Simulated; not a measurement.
# Tc of ZrZnAu in the AlB2 type from its phonons

Aim: the phonon-mediated transition temperature of ZrZnAu in the AlB2 type at ambient pressure, over a range of μ*. The cell shown first is a relaxed one, from steps not shown here.

Method: DFT LDA, scalar-relativistic, plane waves, PAW; PAW set soft_1.

The structure was built from a prototype and need not be the compound's stable phase.

## (1) The cell after earlier relaxation steps

It takes space group P-6m2 (No. 187, hexagonal). Conventional cell: a = 4.449 Å, b = 4.449 Å, c = 2.924 Å, α = 90.00°, β = 90.00°, γ = 120.00°. Nearest to Zr lie 2 Zr at 2.92 Å and 6 Zn at 2.96 Å and 6 Au at 2.96 Å. Nearest to Zn lie 3 Au at 2.57 Å and 2 Zn at 2.92 Å and 6 Zr at 2.96 Å. Nearest to Au lie 3 Zn at 2.57 Å and 2 Au at 2.92 Å and 6 Zr at 2.96 Å. Farther neighbours are not listed.

As a file:

```cif
data_structure
_symmetry_space_group_name_H-M 'P-6m2'
_symmetry_Int_Tables_number 187
_cell_length_a 4.4487
_cell_length_b 4.4487
_cell_length_c 2.9239
_cell_angle_alpha 90.000
_cell_angle_beta 90.000
_cell_angle_gamma 120.000
_cell_volume 50.11
loop_
_atom_site_label
_atom_site_type_symbol
_atom_site_symmetry_multiplicity
_atom_site_Wyckoff_symbol
_atom_site_fract_x
_atom_site_fract_y
_atom_site_fract_z
_atom_site_occupancy
Zr1 Zr 1 a 0.00000 0.00000 0.00000 1
Zn1 Zn 1 d 0.33333 0.66667 0.50000 1
Au1 Au 1 f 0.66667 0.33333 0.50000 1
```

## (2) Resistivity: q 3×3×2, k 6×6×8, scattering 8×8×12

The run that gives the couplings also evaluates McMillan's and Allen and Dynes's formulas and, where asked, the Eliashberg equations, over a range of μ*.

File input.yaml:

```yaml
crystal:
  lattice:
    - [4.4486886304, 0.0, 0.0]
    - [-2.2243443152, 3.8526773675, 0.0]
    - [0.0, 0.0, 2.923945675]
  atoms:
    - { symbol: Zr, position: [0.0, 0.0, 0.0] }
    - { symbol: Zn, position: [0.3333333333, 0.6666666667, 0.5] }
    - { symbol: Au, position: [0.6666666667, 0.3333333333, 0.5] }
kpoints:
  mp_grid: { grid: [6, 6, 8] }
hamiltonian:
  xc: lda
  pseudopotentials: { kind: paw, paw: { folder: soft_1 }, xc_functional: pbe }
scf:
  occupations: { method: methfessel_paxton, width: 0.2 }
output:
  eigenvalues: true
phonons:
  method: dfpt
  qmesh: [3, 3, 2]
  temperatures: { t_max: 1000, t_step: 50 }
  qpath:
    path:
      - [[0.0, 0.0, 0.0], [0.5, 0.0, 0.0], [0.33333333, 0.33333333, 0.0], [0.0, 0.0, 0.0], [0.0, 0.0, 0.5], [0.5, 0.0, 0.5], [0.33333333, 0.33333333, 0.5], [0.0, 0.0, 0.5]]
      - [[0.5, 0.0, 0.5], [0.5, 0.0, 0.0]]
      - [[0.33333333, 0.33333333, 0.5], [0.33333333, 0.33333333, 0.0]]
    npoints: 10
  electrical_resistivity:
    mesh: [8, 8, 12]
    temperatures: [20.0, 50.0, 77.0, 100.0, 150.0, 200.0, 300.0, 400.0, 600.0, 800.0]
  superconductivity: { mesh: [8, 8, 12] }
```

The run is started by

```sh
> dft run input.yaml --threads 4 --pin off --max-ram 12288MiB --backend cpu --events-out ev --progress --plain --runs-dir out
```

Numbers of over 12 decimals in the logs are rounded to 6 here.

The log of the run:

```text
Engine: dft, x86_64-unknown-linux-gnu
Pseudopotentials: kind: paw
Pseudopotential: Zr, paw, valence charge 12, recommended cutoff 420 eV (normal), soft_1/Zr.paw
Pseudopotential: Zn, paw, valence charge 12, recommended cutoff 420 eV (normal), soft_1/Zn.paw
Pseudopotential: Au, paw, valence charge 19, recommended cutoff 420 eV (normal), soft_1/Au.paw
Functional definition: SPW92
  exchange = slater_x
  correlation = pw_c
Crystal: 3 atoms, lattice volume = 50.115 Å³
Basis set: ecut = 420 eV, 987 PW (Γ), exchange–correlation on 60×60×40 points (8 copies of the dense FFT grid, shifted against one another)
Bands: 26, of which v1, the nominal top of the filled ones, is band 22 counted from 1 (21 counted from 0)
Symmetry: 12 space group operations
k-points: 35 of 288 (time reversal used)
Non-local potential: Zr, projectors of the file, l = 0: 3, l = 1: 2, l = 2: 2, l = 3: 1
Non-local potential: Zn, projectors of the file, l = 0: 2, l = 1: 2, l = 2: 3, l = 3: 1
Non-local potential: Au, projectors of the file, l = 0: 3, l = 1: 2, l = 2: 2, l = 3: 1
PAW form: soft (Blöchl's): semilocal exchange-correlation on the pseudo side does not see the compensation charge
PAW frozen core: Zr, regenerated for the run's functional, and the local potential with it (the file was generated under x = pbe(κ = 0.804, μ = 0.219515), c = pbe(β = 0.066725))
PAW frozen core: Zn, regenerated for the run's functional, and the local potential with it (the file was generated under x = pbe(κ = 0.804, μ = 0.219515), c = pbe(β = 0.066725))
PAW frozen core: Au, regenerated for the run's functional, and the local potential with it (the file was generated under x = pbe(κ = 0.804, μ = 0.219515), c = pbe(β = 0.066725))
PAW one-centre angular grid: Zr, 590 points (default); XC on 64 Gauss nodes
PAW one-centre angular grid: Zn, 590 points (default); XC on 64 Gauss nodes
PAW one-centre angular grid: Au, 590 points (default); XC on 64 Gauss nodes
Initial density: superposition of atomic densities (chi_scale 0.1, normalization cell, long waves kept (reshape's long-wave potential 0.00 eV rms))
Initial wavefunctions: pseudopotential atomic-orbital guess
Functional: x = slater, c = lda
SCF iter   1: F=—  HF=-20208.101065 eV  |F-HF|=—  |Δ(HF+E_count)|=         —  Δρ=3.76e-1  dr2=1.55e2  ethr=3.10e-3  ⟨swp⟩=5.1  Hψ=3684  notcnv=0
preconditioner: auto → none  [metal: Δε(μ)=0.014 eV  Ē_g=7.192 eV  σ=0.200 eV  W_gap=0.06  n_scr=8 (ndim 8)  ℏωp=27.3 eV  f_vac=0.000  D(μ)=2.86/eV (n_scr^D=26)  sad-step TF]
SCF iter   2: F=—  HF=-20201.794446 eV  |F-HF|=—  |Δ(HF+E_count)|=    6.31e0  S|Δr|=    0.00e0  Δρ=2.81e-1  dr2=9.18e1  ethr=3.10e-3  ⟨swp⟩=2.0  Hψ=2063  notcnv=0  defer=3
SCF iter   3: F=—  HF=-20193.029538 eV  |F-HF|=—  |Δ(HF+E_count)|=    8.76e0  S|Δr|=    0.00e0  Δρ=8.24e-2  dr2=7.45e0  ethr=3.10e-3  ⟨swp⟩=3.7  Hψ=2235  notcnv=0  defer=5
SCF iter   4: F=—  HF=-20192.131018 eV  |F-HF|=—  |Δ(HF+E_count)|=   8.99e-1  S|Δr|=    0.00e0  Δρ=5.50e-2  dr2=1.64e0  ethr=3.10e-3  ⟨swp⟩=2.8  Hψ=1868  notcnv=0
SCF iter   5: F=—  HF=-20191.780735 eV  |F-HF|=—  |Δ(HF+E_count)|=   3.50e-1  S|Δr|=    0.00e0  Δρ=1.78e-2  dr2=1.92e-1  ethr=3.10e-3  ⟨swp⟩=2.1  Hψ=1800  notcnv=0
SCF iter   6: F=—  HF=-20191.735643 eV  |F-HF|=—  |Δ(HF+E_count)|=   4.51e-2  S|Δr|=    0.00e0  Δρ=4.68e-3  dr2=1.50e-2  ethr=4.47e-4  ⟨swp⟩=2.0  Hψ=1495  notcnv=0
SCF iter   7: F=—  HF=-20191.732450 eV  |F-HF|=—  |Δ(HF+E_count)|=   3.19e-3  S|Δr|=    0.00e0  Δρ=9.03e-4  dr2=7.45e-4  ethr=3.50e-5  ⟨swp⟩=2.3  Hψ=1332  notcnv=0
SCF iter   8: F=—  HF=-20191.732306 eV  |F-HF|=—  |Δ(HF+E_count)|=   1.44e-4  S|Δr|=    0.00e0  Δρ=3.71e-4  dr2=5.96e-5  ethr=1.73e-6  ⟨swp⟩=2.2  Hψ=1319  notcnv=0
SCF iter   9: F=—  HF=-20191.732300 eV  |F-HF|=—  |Δ(HF+E_count)|=   5.57e-6  S|Δr|=    0.00e0  Δρ=9.32e-5  dr2=7.73e-6  ethr=1.39e-7  ⟨swp⟩=2.1  Hψ=1266  notcnv=0
SCF iter  10: F=—  HF=-20191.732298 eV  |F-HF|=—  |Δ(HF+E_count)|=   2.11e-6  S|Δr|=    0.00e0  Δρ=2.29e-5  dr2=4.43e-7  ethr=1.80e-8  ⟨swp⟩=2.1  Hψ=1078  notcnv=0
[...]
SCF 1 converged in 13 iterations: F = -20191.732296 eV  dr2 = 1.88e-12
  greatest PAW one-centre occupation: 1.001 electrons in one spin orbital (limit 2), on the Au atom at site 2 (counted from 0), in its partial waves of l = 0
phonons: the bands overlap, so this run is a metal and interpolates without the dipole-dipole term. If the crystal is really an insulator or semiconductor, its LO-TO splitting is missing
NSCF: frozen V_eff on 35 k-points
NSCF: frozen V_eff on 65 k-points
DFPT response loops at q = (0, 0, 0) (fractional): preconditioner auto → Kerker (q_TF=auto, 2.660 Å⁻¹) (partly filled bands, converged f_vac=0.000); β = 1.00, the filter's whole step (`scf.mixing.beta` (0.50) is not read by the response loops under this deck's `scf.mixing.preconditioner`; to damp them name `kerker` or `kerker_dos`, under which they read `scf.mixing.beta`, and type it under 1.00, their step now; both keys bind the ground state too); Broyden in place of MSR1
NSCF: frozen V_eff on 130 k-points
DFPT response loops at q = (0, 0, -0.5) (fractional): mixed as the last ones told, above
NSCF: frozen V_eff on 210 k-points
DFPT response loops at q = (0, 0.333333, 0) (fractional): mixed as the last ones told, above
NSCF: frozen V_eff on 210 k-points
DFPT response loops at q = (0, 0.333333, -0.5) (fractional): mixed as the last ones told, above
NSCF: frozen V_eff on 210 k-points
DFPT response loops at q = (0.333333, 0.333333, 0) (fractional): mixed as the last ones told, above
NSCF: frozen V_eff on 210 k-points
DFPT response loops at q = (0.333333, 0.333333, -0.5) (fractional): mixed as the last ones told, above
[...]
SCF iter   4: F=—  HF=-20192.131018 eV  |F-HF|=—  |Δ(HF+E_count)|=   8.99e-1  S|Δr|=    0.00e0  Δρ=5.50e-2  dr2=1.64e0  ethr=3.10e-3  ⟨swp⟩=2.8  Hψ=1868  notcnv=0
SCF iter   5: F=—  HF=-20191.780735 eV  |F-HF|=—  |Δ(HF+E_count)|=   3.50e-1  S|Δr|=    0.00e0  Δρ=1.78e-2  dr2=1.92e-1  ethr=3.10e-3  ⟨swp⟩=2.1  Hψ=1800  notcnv=0
SCF iter   6: F=—  HF=-20191.735643 eV  |F-HF|=—  |Δ(HF+E_count)|=   4.51e-2  S|Δr|=    0.00e0  Δρ=4.68e-3  dr2=1.50e-2  ethr=4.47e-4  ⟨swp⟩=2.0  Hψ=1495  notcnv=0
SCF iter   7: F=—  HF=-20191.732450 eV  |F-HF|=—  |Δ(HF+E_count)|=   3.19e-3  S|Δr|=    0.00e0  Δρ=9.03e-4  dr2=7.45e-4  ethr=3.50e-5  ⟨swp⟩=2.3  Hψ=1332  notcnv=0
SCF iter   8: F=—  HF=-20191.732306 eV  |F-HF|=—  |Δ(HF+E_count)|=   1.44e-4  S|Δr|=    0.00e0  Δρ=3.71e-4  dr2=5.96e-5  ethr=1.73e-6  ⟨swp⟩=2.2  Hψ=1319  notcnv=0
[...]
400.00      4.8982e1              no      6.4252e1      6.4252e1      1.8442e1        4.9422e1          4.8294e1
    600.00      7.4301e1              no      9.7566e1      9.7566e1      2.7773e1        7.4978e1          7.3248e1
    800.00      9.9795e1              no      1.3119e2      1.3119e2      3.6994e1        1.0074e2          9.8374e1
  mean free path at 20 K (of a tensor a third of its trace): 3347 nm by what each carries, 2188 by the Fermi surface alone
  Hall coefficient in a weak field at 20 K (a third of the trace): 8.274e-11 m³/C (how far it moves between the two finest meshes is not known); by each state's relaxation time: 5.203e-11 m³/C; by a constant relaxation time: -7.994e-11 m³/C
  mean free path at 50 K (of a tensor a third of its trace): 97.8 nm by what each carries, 78.8 by the Fermi surface alone
  Hall coefficient in a weak field at 50 K (a third of the trace): -5.414e-11 m³/C (how far it moves between the two finest meshes is not known); by each state's relaxation time: -5.658e-11 m³/C; by a constant relaxation time: -7.888e-11 m³/C
  mean free path at 77 K (of a tensor a third of its trace): 33.7 nm by what each carries, 29.5 by the Fermi surface alone
  Hall coefficient in a weak field at 77 K (a third of the trace): -9.520e-11 m³/C (how far it moves between the two finest meshes is not known); by each state's relaxation time: -8.733e-11 m³/C; by a constant relaxation time: -7.868e-11 m³/C
  mean free path at 100 K (of a tensor a third of its trace): 20.3 nm by what each carries, 18.5 by the Fermi surface alone
  Hall coefficient in a weak field at 100 K (a third of the trace): -1.079e-10 m³/C (how far it moves between the two finest meshes is not known); by each state's relaxation time: -9.629e-11 m³/C; by a constant relaxation time: -7.868e-11 m³/C
  mean free path at 150 K (of a tensor a third of its trace): 11.0 nm by what each carries, 10.4 by the Fermi surface alone
  Hall coefficient in a weak field at 150 K (a third of the trace): -1.158e-10 m³/C (how far it moves between the two finest meshes is not known); by each state's relaxation time: -1.021e-10 m³/C; by a constant relaxation time: -7.839e-11 m³/C
  mean free path at 200 K (of a tensor a third of its trace): 7.65 nm by what each carries, 7.34 by the Fermi surface alone
  Hall coefficient in a weak field at 200 K (a third of the trace): -1.170e-10 m³/C (how far it moves between the two finest meshes is not known); by each state's relaxation time: -1.030e-10 m³/C; by a constant relaxation time: -7.748e-11 m³/C
  mean free path at 300 K (of a tensor a third of its trace): 4.86 nm by what each carries, 4.69 by the Fermi surface alone
  Hall coefficient in a weak field at 300 K (a third of the trace): -1.150e-10 m³/C (how far it moves between the two finest meshes is not known); by each state's relaxation time: -1.015e-10 m³/C; by a constant relaxation time: -7.479e-11 m³/C
  mean free path at 400 K (of a tensor a third of its trace): 3.58 nm by what each carries, 3.47 by the Fermi surface alone
  Hall coefficient in a weak field at 400 K (a third of the trace): -1.119e-10 m³/C (how far it moves between the two finest meshes is not known); by each state's relaxation time: -9.905e-11 m³/C; by a constant relaxation time: -7.206e-11 m³/C
  mean free path at 600 K (of a tensor a third of its trace): 2.36 nm by what each carries, 2.29 by the Fermi surface alone
  Hall coefficient in a weak field at 600 K (a third of the trace): -1.057e-10 m³/C (how far it moves between the two finest meshes is not known); by each state's relaxation time: -9.418e-11 m³/C; by a constant relaxation time: -6.699e-11 m³/C
  mean free path at 800 K (of a tensor a third of its trace): 1.75 nm by what each carries, 1.71 by the Fermi surface alone
  Hall coefficient in a weak field at 800 K (a third of the trace): -9.908e-11 m³/C (how far it moves between the two finest meshes is not known); by each state's relaxation time: -8.877e-11 m³/C; by a constant relaxation time: -6.119e-11 m³/C
  the resistivity times a path that all electrons share, by the Fermi surface of the deck's mesh alone (a third of the trace): 1.734e-15 Ω·m²
  not converged in the mesh (λ; λ_tr; the resistivity at 20 K by 23.55 %; the resistivity at 50 K by 29.38 %; the resistivity at 77 K by 31.02 %; the resistivity at 100 K by 31.51 %; the resistivity at 150 K by 31.85 %; the resistivity at 200 K by 31.93 %; the resistivity at 300 K by 31.91 %; the resistivity at 400 K by 31.67 %; the resistivity at 600 K by 30.57 %; the resistivity at 800 K by 28.96 %): between neighb [...]
  vibrations of 18 cells: unjudged by the run; compare a larger repeat
  the changes of the potential over all sites missed a rigid shift's by 0.00 % (the site terms' by 0.05 %)
  between the force constants' wavevectors the phonons are obtained by Fourier interpolation alone: along a vector of fewer than three repeats the shortest translation of the supercell is 5.848 Å, and under 7.500 Å the phonon self-energy is left out by default: enlarge phonons.supercell (under dfpt, phonons.qmesh)
--- Superconductivity: potentials and phonons of a 3×3×2 supercell ---
           mesh         λ    ħω_log (meV)  μ* declared at (meV)
         8×8×12    0.4931          14.021               16.238
          4×4×6    0.5459          14.706               16.760
  λ by the species' shares of the modes' patterns: Zr 0.2080, Zn 0.1272, Au 0.1579
  with the Fermi level up to 28.8 meV (the hardest mode) off, states and modes as they are: density of states 0.7240 to 0.7359 /eV of one spin and cell, λ 0.4906 to 0.4978
  transition temperature on the deck's mesh (K), isotropic and anisotropic, restricted to the Fermi surface (FSR) and over the full bandwidth (FBW), and the last with the density of states resolved in a narrower window:
        μ*   McMillan   Allen–Dynes      iso. FSR      iso. FBW    aniso. FSR    aniso. FBW  narrow window
      0.08      2.495         2.553         2.360         2.363         2.458         2.459          2.460
      0.10      1.871         1.911         1.719         1.721         1.812         1.812          1.812
      0.12      1.342         1.368         1.198         1.200         1.283         1.284          1.284
      0.13      1.114         1.134         0.981         0.983         1.061         1.062          1.062
      0.14      0.910         0.926         0.792         0.793         0.866         0.868          0.867
      0.16      0.574         0.584         0.489         0.491         0.553         0.554          0.553
      0.20      0.168         0.170         0.142         0.143         0.180         0.181          0.181
  isotope coefficients −∂ln Tc/∂ln M under μ* = 0.13, the force constants as they are, of the isotropic transitions restricted to the Fermi surface and over the full bandwidth: Zr 0.113 and 0.113, Zn 0.081 and 0.081, Au 0.132 and 0.132
  gaps at the Fermi level over the full bandwidth under μ* = 0.1, 0.453 K: 0.175 to 0.352 meV
  gaps at the Fermi level over the full bandwidth under μ* = 0.13, 0.266 K: 0.094 to 0.212 meV
  gaps at the Fermi level over the full bandwidth under μ* = 0.16, 0.139 K: 0.043 to 0.114 meV
  not converged in the mesh (λ, the transition temperature): between neighbouring meshes, the two finest first, λ moves by 10.71 % and the anisotropic transition temperature over the full bandwidth at μ* = 0.13 by 73.65 %; converged means that the two finest part by at most 2.00 % and 5.00 %
  vibrations of 18 cells: unjudged by the run; compare a larger repeat
  the changes of the potential over all sites missed a rigid shift's by 0.00 % (the site terms' by 0.05 %)
  between the force constants' wavevectors the phonons are obtained by Fourier interpolation alone: along a vector of fewer than three repeats the shortest translation of the supercell is 5.848 Å, and under 7.500 Å the phonon self-energy is left out by default: enlarge phonons.supercell (under dfpt, phonons.qmesh)
[key lines of the parts left out:]
SCF converged after 13 iterations
Free energy (F): -20191.732296 eV
Fermi energy:    16.875986 eV
```

Run time: 3.8 min. Hardware: 4 threads of Intel Xeon Platinum 8259CL at 2.50GHz (Skylake/Cascade Lake), shared host; peak memory 0.78 GiB.

This step gave:

```
volume per atom                                                                : 16.70 Å³/atom
metallic on mesh                                                               : yes
gap on the k-mesh                                                              : 0 eV
zero point energy                                                              : 0.07643 eV/cell
share of imaginary modes in the plain interpolation between solved wavevectors : 0
highest frequency, solved or plainly interpolated                              : 232.3 cm⁻¹
Debye temperature (second moment)                                              : 273 K
resistivity at 300 K                                                           : 36.24 μΩ cm, mean of the axes
coupling constant λ                                                            : 0.4931
density of states at the Fermi level                                           : 0.7296 states/eV a spin and cell
log mean phonon energy ħω_log                                                  : 14.02 meV
transport coupling constant λ_tr                                               : 0.4874, 0.4874, 0.5702 (xx, yy, zz)
Drude plasma energy                                                            : 3.451, 3.451, 6.89 eV (xx, yy, zz)
resistivity times mean free path                                               : 23.02, 23.02, 5.987 × 10⁻¹⁶ Ω m² (xx, yy, zz)
second-moment phonon energy ħω₂                                                : 16.24 meV
```

Transition temperatures:

```csv
μ*,McMillan Tc (K),Allen–Dynes Tc (K),isotropic Fermi-surface Tc (K),isotropic full bandwidth Tc (K),anisotropic Fermi-surface Tc (K),anisotropic full bandwidth Tc (K),anisotropic narrow window Tc (K)
0.08,2.49,2.55,2.36,2.36,2.46,2.46,2.46
0.1,1.87,1.91,1.72,1.72,1.81,1.81,1.81
0.12,1.34,1.37,1.2,1.2,1.28,1.28,1.28
0.13,1.11,1.13,0.981,0.983,1.06,1.06,1.06
0.14,0.91,0.926,0.792,0.793,0.866,0.868,0.867
0.16,0.574,0.584,0.489,0.491,0.553,0.554,0.553
0.2,0.168,0.17,0.142,0.143,0.18,0.181,0.181
```

[end of part 1 of 2]

[Logs are printed without paths, hosts, clocks, repeated set-up lines and the standing remarks that a program may print on its own settings, such as how far it seeks lower states.]

[Hosts, paths, dates, database ids (printed as entryN), source tags and the programs' standing remarks are cut or masked in the printed files.]
